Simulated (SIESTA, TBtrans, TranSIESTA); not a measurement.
# Transport through H2 in line between two Co chains, part 3 of 3

Aim: the magnetoresistance of H2 in line between two Co chains. The current runs along the third cell vector; the first and last atoms are layers of the leads.

SIESTA 5.4.2, TranSIESTA 5.4.2 and TBtrans 5.4.2; LDA, numerical atomic orbitals (DZP), PseudoDojo norm-conserving files converted to PSML; Green functions with half-infinite leads (the session's first sound run).

So far, conductance (G₀): step 4 (T(E) at 0 V, case parallel) 1.08.

### 5. The second electrode, moments turned, case antiparallel

This step: LDA, numerical atomic orbitals (DZP), PseudoDojo norm-conserving files converted to PSML; periodic bulk run (SIESTA 5.4.2).

System of this step: principal layer of the right lead, moments turned. The cell holds 4 atoms: 4 Co. Its edges and angles: a = 9.000 Å, b = 9.000 Å, c = 8.600 Å, α = 90.0°, β = 90.0°, γ = 90.0°. Vacuum lies along a and b. The structure's axis is c.

With opposed moments the two leads differ, so the upper one needs an electrode run of its own, started with the moments turned.

Contents of ELECR.fdf:

```
SystemLabel ELECR
NumberOfAtoms 4
NumberOfSpecies 2
%block ChemicalSpeciesLabel
  1 27 Co
  2 1 H
%endblock ChemicalSpeciesLabel
LatticeConstant 1.0 Ang
%block LatticeVectors
  9.000000 0.000000 0.000000
  0.000000 9.000000 0.000000
  0.000000 0.000000 8.600000
%endblock LatticeVectors
AtomicCoordinatesFormat Ang
%block AtomicCoordinatesAndAtomicSpecies
  4.500000 4.500000 1.075000 1
  4.500000 4.500000 3.225000 1
  4.500000 4.500000 5.375000 1
  4.500000 4.500000 7.525000 1
%endblock AtomicCoordinatesAndAtomicSpecies
%block DM.InitSpin
  1 -2.00
  2 -2.00
  3 -2.00
  4 -2.00
%endblock DM.InitSpin
XC.Functional LDA
XC.Authors PW92
PAO.BasisSize DZP
PAO.EnergyShift 0.01 Ry
PAO.SplitNorm 0.15
Mesh.Cutoff 300 Ry
ElectronicTemperature 300 K
Spin polarized
MaxSCFIterations 200
SCF.MustConverge true
SCF.DM.Tolerance 0.0001
SCF.H.Tolerance 0.001 eV
SCF.Mixer.Method Pulay
SCF.Mixer.Weight 0.05
SCF.Mixer.History 10
WriteMullikenPop 1
%block kgrid.MonkhorstPack
  1 0 0 0.0
  0 1 0 0.0
  0 0 36 0.0
%endblock kgrid.MonkhorstPack
Diag.ParallelOverK true
TS.HS.Save true
TS.DE.Save true
```

Launch:

```console
> OMP_NUM_THREADS=1 mpirun -n 2 siesta ELECR.fdf > antiparallel.lead2.out
```

The log of the run:

```text
[set-up: chosen lines alone; mixer, timer, moment and ruler lines and repeats of a warning are left out throughout]
                           *  WELCOME TO SIESTA  *
reinit: Reading from file ELECR.fdf
reinit: System Label: ELECR
Semicore shell(s) with  8 electrons included in the valence for Co
# WARNING: This information might be incomplete!
siesta: System type = chain
initatomlists: Number of atoms, orbitals, and projectors:      4    76    72
redata: Spin configuration                          = collinear
redata: Mesh Cutoff                                 =   300.0000 Ry
redata: Max. number of SCF Iter                     =      200
Total number of electrons:    68.000000
siesta: k-grid: Number of k-points = 19
Attempting to read DM from file... Failed...
InitMesh: MESH = 96 x 96 x 90 = 829440
InitMesh: Mesh cutoff (required, used) =   300.000   302.684 Ry
[...]
iscf     Eharris(eV)        E_KS(eV)     FreeEng(eV)     dDmax    Ef(eV) dHmax(eV)
   scf:    1   -16584.572456   -16599.168351   -16599.204792  0.769929 -1.993657 13.465115
   scf:    2   -16608.428645   -16604.119803   -16604.153394  0.098929 -2.419862  9.852148
   scf:    3   -16611.711407   -16609.410637   -16609.440754  0.230221 -3.527378  1.792845
   scf:    4   -16607.540755   -16608.981553   -16609.012084  0.120916 -4.201571  3.025693
   scf:    5   -16609.570950   -16609.582494   -16609.612713  0.129555 -3.511489  0.631169
   scf:    6   -16609.508127   -16609.549320   -16609.579554  0.021486 -3.417827  1.005182
   scf:    7   -16609.596945   -16609.597676   -16609.627587  0.038794 -3.609808  0.129664
   scf:    8   -16609.565462   -16609.588307   -16609.618572  0.017820 -3.518960  0.436262
   scf:    9   -16609.595953   -16609.592319   -16609.622542  0.003293 -3.536042  0.344452
   scf:   10   -16609.596411   -16609.598330   -16609.628207  0.014406 -3.620166  0.101695
   scf:   11   -16609.596859   -16609.597650   -16609.627506  0.001771 -3.630797  0.154406
   scf:   12   -16609.599222   -16609.598561   -16609.628448  0.002666 -3.615045  0.073788
   scf:   13   -16609.598930   -16609.598827   -16609.628742  0.002235 -3.602414  0.010514
   scf:   14   -16609.598830   -16609.598829   -16609.628743  0.000063 -3.602039  0.008947
   scf:   15   -16609.598830   -16609.598830   -16609.628746  0.000123 -3.601358  0.005309
   scf:   16   -16609.598832   -16609.598832   -16609.628748  0.000278 -3.600268  0.002554
   scf:   17   -16609.598833   -16609.598832   -16609.628748  0.000089 -3.600648  0.000012
SCF Convergence by DM+H criterion
max |DM_out - DM_in|         :     0.0000889547
max |H_out - H_in|      (eV) :     0.0000115869
SCF cycle converged after 17 iterations
[...]
siesta: E_KS(eV) =           -16609.5988
[...]
Max    0.029101    constrained
[...]
siesta: Final energy (eV):
siesta:  Band Struct. =   -2441.546185
siesta:       Kinetic =    7447.760003
siesta:       Hartree =   13565.529817
siesta:         Edftu =       0.000000
siesta:       Eso     =       0.000000
siesta:    Ext. field =       0.000000
siesta:         Exch. =   -2819.881842
siesta:         Corr. =    -200.667217
siesta:     Bulk bias =       0.000000
siesta:   Exch.-corr. =   -3020.549059
siesta:  Ion-electron =  -34742.643758
siesta:       Ion-ion =     140.304165
siesta:       Ekinion =       0.000000
siesta: D3 dispersion =       0.000000
siesta:         Total =  -16609.598832
siesta:         Fermi =      -3.600648
[...]
WARNING: BASIS_ENTHALPY and BASIS_HARRIS_ENTHALPY files are deprecated. They will be removed in future releases.
[...]
Mulliken Atomic Populations:
Atom #   charge [q] valence [e]      Sz [e]  Species
     1    -0.000000   17.000000   -2.266707  Co
     2     0.000000   17.000000   -2.266707  Co
     3    -0.000000   17.000000   -2.266707  Co
     4     0.000000   17.000000   -2.266707  Co
-------------------------------------------
 Total     0.000000               -9.066827
[...]
Job completed
Job completed
```

Wall time 5.5 s (2 MPI ranks of Arm Neoverse V2, shared host); peak memory 0.42 GiB.

Numbers from this step:

```
orbitals : 76
```

Mulliken moment by atom:

```tsv
atom	Mulliken moment (μB)
Co1	-2.27
Co2	-2.27
Co3	-2.27
Co4	-2.27
```

### 6. Self-consistent junction, 0 V, case antiparallel

This step: LDA, numerical atomic orbitals (DZP), PseudoDojo norm-conserving files converted to PSML; open system by non-equilibrium Green functions (TranSIESTA 5.4.2).

System of this step: H2 in line between two Co chains, antiparallel. The cell holds 14 atoms: 12 Co and 2 H. Its edges and angles: a = 9.000 Å, b = 9.000 Å, c = 27.112 Å, α = 90.0°, β = 90.0°, γ = 90.0°. Regions: left electrode layer, 4 atoms (4 Co); scattering region, 6 atoms (4 Co and 2 H); right electrode layer, 4 atoms (4 Co). Vacuum lies along a and b. The structure's axis is c.

Changed here: antiparallel.

Contents of DEV.fdf:

```
SystemLabel DEV
NumberOfAtoms 14
NumberOfSpecies 2
%block ChemicalSpeciesLabel
  1 27 Co
  2 1 H
%endblock ChemicalSpeciesLabel
LatticeConstant 1.0 Ang
%block LatticeVectors
  9.000000 0.000000 0.000000
  0.000000 9.000000 0.000000
  0.000000 0.000000 27.112400
%endblock LatticeVectors
AtomicCoordinatesFormat Ang
%block AtomicCoordinatesAndAtomicSpecies
  4.500000 4.500000 1.075000 1
  4.500000 4.500000 3.225000 1
  4.500000 4.500000 5.375000 1
  4.500000 4.500000 7.525000 1
  4.500000 4.500000 9.675000 1
  4.500000 4.500000 11.825000 1
  4.500000 4.500000 13.131200 2
  4.500000 4.500000 13.981200 2
  4.500000 4.500000 15.287400 1
  4.500000 4.500000 17.437400 1
  4.500000 4.500000 19.587400 1
  4.500000 4.500000 21.737400 1
  4.500000 4.500000 23.887400 1
  4.500000 4.500000 26.037400 1
%endblock AtomicCoordinatesAndAtomicSpecies
%block DM.InitSpin
  1 2.00
  2 2.00
  3 2.00
  4 2.00
  5 2.00
  6 2.00
  9 -2.00
  10 -2.00
  11 -2.00
  12 -2.00
  13 -2.00
  14 -2.00
%endblock DM.InitSpin
XC.Functional LDA
XC.Authors PW92
PAO.BasisSize DZP
PAO.EnergyShift 0.01 Ry
PAO.SplitNorm 0.15
Mesh.Cutoff 300 Ry
ElectronicTemperature 300 K
Spin polarized
MaxSCFIterations 200
SCF.MustConverge true
SCF.DM.Tolerance 0.002
SCF.H.Tolerance 0.03 eV
TS.SCF.DM.Tolerance 0.0001
TS.SCF.H.Tolerance 2.205e-04 Ry
SCF.Mixer.Method Pulay
SCF.Mixer.Weight 0.05
SCF.Mixer.History 10
WriteMullikenPop 1
%block kgrid.MonkhorstPack
  1 0 0 0.0
  0 1 0 0.0
  0 0 6 0.0
%endblock kgrid.MonkhorstPack
%block TS.Elecs
  Left
  Right
%endblock TS.Elecs
%block TS.Elec.Left
  HS ELEC.TSHS
  DM-init bulk
  chemical-potential Left
  semi-inf-direction -A3
  electrode-position 1
  bulk true
  Eta 0.0001 eV
  Out-of-core true
  tbt.Out-of-core false
%endblock TS.Elec.Left
%block TS.Elec.Right
  HS ELECR.TSHS
  DM-init bulk
  chemical-potential Right
  semi-inf-direction +A3
  electrode-position end -1
  bulk true
  Eta 0.0001 eV
  Out-of-core true
  tbt.Out-of-core false
%endblock TS.Elec.Right
%block TS.ChemPots
  Left
  Right
%endblock TS.ChemPots
%block TS.ChemPot.Left
  mu V/2
  contour.eq
    begin
      C-Left
      T-Left
    end
%endblock TS.ChemPot.Left
%block TS.Contour.C-Left
  part circle
  from -120.0 eV + V/2 to -10 kT + V/2
  points 40
  method g-legendre
%endblock TS.Contour.C-Left
%block TS.Contour.T-Left
  part tail
  from prev to inf
  points 10
  method g-fermi
%endblock TS.Contour.T-Left
%block TS.ChemPot.Right
  mu -V/2
  contour.eq
    begin
      C-Right
      T-Right
    end
%endblock TS.ChemPot.Right
%block TS.Contour.C-Right
  part circle
  from -120.0 eV - V/2 to -10 kT - V/2
  points 40
  method g-legendre
%endblock TS.Contour.C-Right
%block TS.Contour.T-Right
  part tail
  from prev to inf
  points 10
  method g-fermi
%endblock TS.Contour.T-Right
TS.Elecs.Neglect.Principal true
TS.Contours.Eq.Pole 2.5 eV
%block TS.Contours.nEq
  neq
%endblock TS.Contours.nEq
%block TS.Contour.nEq.neq
  part line
  from -|V|/2 - 5 kT to |V|/2 + 5 kT
  delta 0.02 eV
  method mid-rule
%endblock TS.Contour.nEq.neq
SaveElectrostaticPotential true
DM.UseSaveDM true
SolutionMethod transiesta
TS.Voltage 0 eV
TS.SCF.dQ.Converge false
TS.Contours.nEq.Eta 0.005 eV
```

Launch:

```console
> OMP_NUM_THREADS=1 mpirun -n 2 siesta DEV.fdf > antiparallel.scf0.out
```

The log of the run:

```text
[...]
initatomlists: Number of atoms, orbitals, and projectors:     14   238   226
siesta: k-grid: Number of k-points = 4
ts: Voltage                                         =    0.0000 Volts
Attempting to read DM, EDM from TSDE file... Failed...
Attempting to read DM from file... Failed...
InitMesh: MESH = 96 x 96 x 288 = 2654208
[...]
iscf     Eharris(eV)        E_KS(eV)     FreeEng(eV)     dDmax    Ef(eV) dHmax(eV)
[...]
ts-scf:   13   -60502.559706   -60502.544704   -60502.544704  0.004913 -3.662941  0.091231
[...]
ts-q:    69.369    67.404     0.607    67.404     0.607 -0.141E-01 -0.193E-04
ts-scf:   16   -60502.550371   -60502.550160   -60502.550160  0.000017 -3.662941  0.001650
[...]
SCF Convergence by DM+H criterion
max |DM_out - DM_in|         :     0.0000174858
max |H_out - H_in|      (eV) :     0.0016504671
     Q(TS) - Q(dev)          :    -0.0140534517
SCF cycle converged after 16 iterations
Total charge                  [Q]  :    102.99296    102.99298    205.98595
Excess charge                [dQ]  : -1.40535E-02
siesta:         Total =  -49858.115099
siesta:         Fermi =      -3.662941
dhscf: Vacuum level (max, mean) =   -0.012142   -0.091050 eV
Job completed
```

The job ended after 79 s (2 MPI ranks; peak memory 0.69 GiB).

Numbers from this step:

```yaml
orbitals: 238
excess_charge_of_the_open_region: -0.0141 e
```

Mulliken moment by atom:

```tsv
atom	Mulliken moment (μB)
Co1	2.27
Co2	2.27
Co3	2.27
Co4	2.27
Co5	2.26
Co6	2.04
H7	0.02
H8	-0.02
Co9	-2.04
Co10	-2.26
Co11	-2.27
Co12	-2.27
Co13	-2.27
Co14	-2.27
```

The open region is not held to a fixed charge; it ends 0.014 electron under neutrality, which is small. The largest force on an atom between the electrode layers and over 3 Å from them is 6.2 eV/Å, so this geometry lies far from its minimum at this level.

### 7. Transmission at zero bias, case antiparallel

This step: LDA, numerical atomic orbitals (DZP), PseudoDojo norm-conserving files converted to PSML; open system by non-equilibrium Green functions (TBtrans 5.4.2).

Contents of TBT.fdf:

```
TS.Voltage 0 eV
%block TBT.k
  1 0 0 0.0
  0 1 0 0.0
  0 0 1 0.0
%endblock TBT.k
%block TBT.Contour.line
  from -2.0125 eV to 2.0125 eV
  delta 0.025 eV
  method mid-rule
%endblock TBT.Contour.line
TBT.T.Bulk true
TBT.DOS.Gf true
TBT.T.Eig 3
TBT.Elecs.Eta 0.0001 eV
TBT.DOS.A true
TBT.Current.Orb true
%include DEV.fdf
```

Launch:

```console
> OMP_NUM_THREADS=1 mpirun -n 2 tbtrans TBT.fdf > antiparallel.tbt0.out
```

The log of the run:

```text
[set-up: chosen lines alone; mixer, timer, moment and ruler lines and repeats of a warning are left out throughout]
                           *  WELCOME TO TBtrans  *
reinit: Reading from file TBT.fdf
reinit: System Label: DEV
tbt: Number of transport k-points = 1
tbt: Electronic temperature (reference)             =  300.0000 K
tbt: No applied bias
tbt:           >> Electrodes <<
tbt: >> Left
tbt:   Chemical shift                               =    0.000000 eV
tbt:   Electronic temperature                       =  300.000000 K
[...]
Left principal cell is perfect!
 Right principal cell is perfect!
Region (6): [A]-device
  [ 5 -- 10 ]
  [ 1 -- 4 ]
  [ 5 -- 7 ]
  [ 11 -- 14 ]
  [ 8 -- 10 ]
Region (2): [TRI] device region
tbt: [memory] sum of electrode and sparse: 1.038 MB
tbt: Estimated file size of DEV.TBT_UP.nc: 3.562 MB
[...]
Currents (ensure entire Fermi function window):
Left -> Right, V [V] / I [A]:  0.00000     V /  0.00000     A
Left -> Right, V [V] / P [W]:  0.00000     V /  0.00000     W
[...]
tbt: Estimated file size of DEV.TBT_DN.nc: 3.562 MB
[...]
Currents (ensure entire Fermi function window):
Left -> Right, V [V] / I [A]:  0.00000     V /  0.00000     A
Left -> Right, V [V] / P [W]:  0.00000     V /  0.00000     W
```

The job ended after 8 s (2 MPI ranks; peak memory 0.19 GiB).

This step gave:

```
transmission of spin up   : 0.9262
transmission of spin down : 0.9262
conductance               : 0.9260 G₀
thermopower               : 0.5642 μV/K
```

Each spin. Table of transmission, up = down by energy, zero at the Fermi level:

```tsv
energy (eV)	transmission, up = down
-2.000	0.960
-1.900	0.950
-1.800	0.936
-1.700	0.924
-1.600	1.09
-1.500	1.09
-1.400	1.14
-1.300	1.17
-1.225	1.17
-1.200	1.17
-1.100	1.16
-1.000	1.14
-0.900	1.11
-0.800	1.06
-0.700	0.964
-0.600	0.931
-0.500	0.932
-0.400	0.942
-0.300	0.942
-0.200	0.938
-0.100	0.933
0.000	0.926
0.100	0.919
0.200	0.910
0.300	0.902
0.400	0.894
0.500	0.886
0.600	0.879
0.700	0.872
0.800	0.865
0.900	0.857
1.000	0.849
1.100	0.836
1.200	0.837
1.300	0.851
1.400	0.861
1.500	0.868
1.600	0.874
1.700	0.879
1.800	0.883
1.900	0.886
2.000	0.888
```

The conductance is 0.926 G0, 15 % under that of the case parallel. The largest eigenchannels at the Fermi level pass 0.93 and 0.93.

### 8. Magnetoresistance

This step: magnetoresistance from the two alignments (SIESTA post-processed).

The two alignments give the magnetoresistance, (G parallel − G antiparallel) / G antiparallel.

This step gave:

| Item | Value |
| --- | --- |
| conductance, parallel | 1.084 G₀ |
| conductance, antiparallel | 0.9260 G₀ |
| magnetoresistance | 17.10 % |

### 9. What came out

```
conductance, parallel     : 1.08 G₀
conductance, antiparallel : 0.926 G₀
magnetoresistance         : 17.1 %
```

In words: Turning one lead's moments takes the conductance from 1.08 to 0.926 G0, a magnetoresistance of (1.084 − 0.9260) / 0.9260 = 17.1 %. In the case parallel the junction passes 31 % of what the lead's channels allow. Its spin polarisation (up − down)/(up + down) at the Fermi level is -31 %, and it runs from -31 to -30 % within 0.08 eV. The geometry stands as built, unrelaxed; at zero bias the first case bears forces up to 6.1 eV/Å on atoms away from the electrode layers. The leads are evenly spaced chains of single atoms, an idealisation: real ones can dimerise or buckle. Moments are collinear throughout. Of the session's 8 records, 1 is not shown: repeated electrode runs and relaxations, cycles of the same form as earlier ones, some side tests of settings, or summaries that rest on unsound runs.

[Logs are printed without paths, hosts, clocks, repeated set-up lines and the standing remarks that a program may print on its own settings, such as how far it seeks lower states.]

[Hosts, paths, dates, database ids (printed as entryN), source tags and the programs' standing remarks are cut or masked in the printed files.]

[The hand estimate by Mott's formula is printed only where it lies within 25 % of the full integral.]
